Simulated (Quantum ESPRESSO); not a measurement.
# Calculated records

```xyz
4
Lattice="3.628 0.000 0.000 0.000 3.628 0.000 0.000 0.000 3.628" Properties=species:S:1:pos:R:3 pbc="T T T" subject="Li3Os (Pm-3m): zone-centre phonons" method="DFT LDA, scalar-relativistic, plane waves, PseudoDojo norm-conserving pseudopotentials" program="Quantum ESPRESSO 7.5" settings_of_one_run="cutoff 74 Ry, 10×10×10 k-mesh, Marzari-Vanderbilt occupations, smearing width 0.02 Ry, response threshold 1.00e-18, q point (0, 0, 0)" notes="The structure was built from a prototype and need not be the compound’s stable phase. These are harmonic frequencies at zero temperature: anharmonic shifts and linewidths and thermal expansion are left out. Spin-orbit coupling is left out, which can matter for the heavy elements here. In a metal the frequencies hang on the k mesh and the smearing, most of all near Kohn anomalies. The runs are without spin polarisation, although the cell has an odd electron count or an open d or f shell, so a magnetic state was not tested." space_group_after_relaxation="Pm-3m" volume_per_atom="11.9 Å³" highest_optical_zone_centre_mode_no_lo_to_term="529.8 cm⁻¹" lowest_optical_zone_centre_mode="289.6 cm⁻¹" imaginary_optical_modes_at_the_zone_centre_no_q_mesh_in_this_session="none"
Os    0.000    0.000    0.000
Li    0.000    1.814    1.814
Li    1.814    0.000    1.814
Li    1.814    1.814    0.000
```

Measured cost of this study's runs, whether or not they are used above (LDA, Li3Os, 4 atoms), on shared hosts:

| program | run | k-mesh | cutoff | hardware | wall time |
| --- | --- | --- | --- | --- | --- |
| Quantum ESPRESSO's pw.x | SCF | 4×4×4 | 74 Ry | 4 MPI ranks of Arm Neoverse V2 | 3.5 s |
| Quantum ESPRESSO's pw.x | cell relaxation | 10×10×10 | 89 Ry | 4 MPI ranks of Arm Neoverse V2 | 2.7 min |
| Quantum ESPRESSO's pw.x | SCF | 10×10×10 | 74 Ry | 4 MPI ranks of Arm Neoverse V2 | 11 s |
| Quantum ESPRESSO's ph.x | phonons by linear response | 10×10×10 | 74 Ry | 4 MPI ranks of Arm Neoverse V2 | 5.2 min |
| Quantum ESPRESSO's dynmat.x | zone-centre modes, IR and Raman | 10×10×10 | 74 Ry | 1 thread of Arm Neoverse V2 | 0.47 s |
| Quantum ESPRESSO's dynmat.x | zone-centre modes, IR and Raman (altered settings) | 10×10×10 | 74 Ry | 1 thread of Arm Neoverse V2 | 0.46 s |

Each time is that of one step. Some steps read the files of earlier runs, which need not all be listed here.

[Host names and launcher messages were left out of these logs when they were recorded.]

[Logs are printed without paths, hosts, clocks, repeated set-up lines and the standing remarks that a program may print on its own settings, such as how far it seeks lower states.]

[Hosts, paths, dates, database ids (printed as entryN), source tags and the programs' standing remarks are cut or masked in the printed files.]
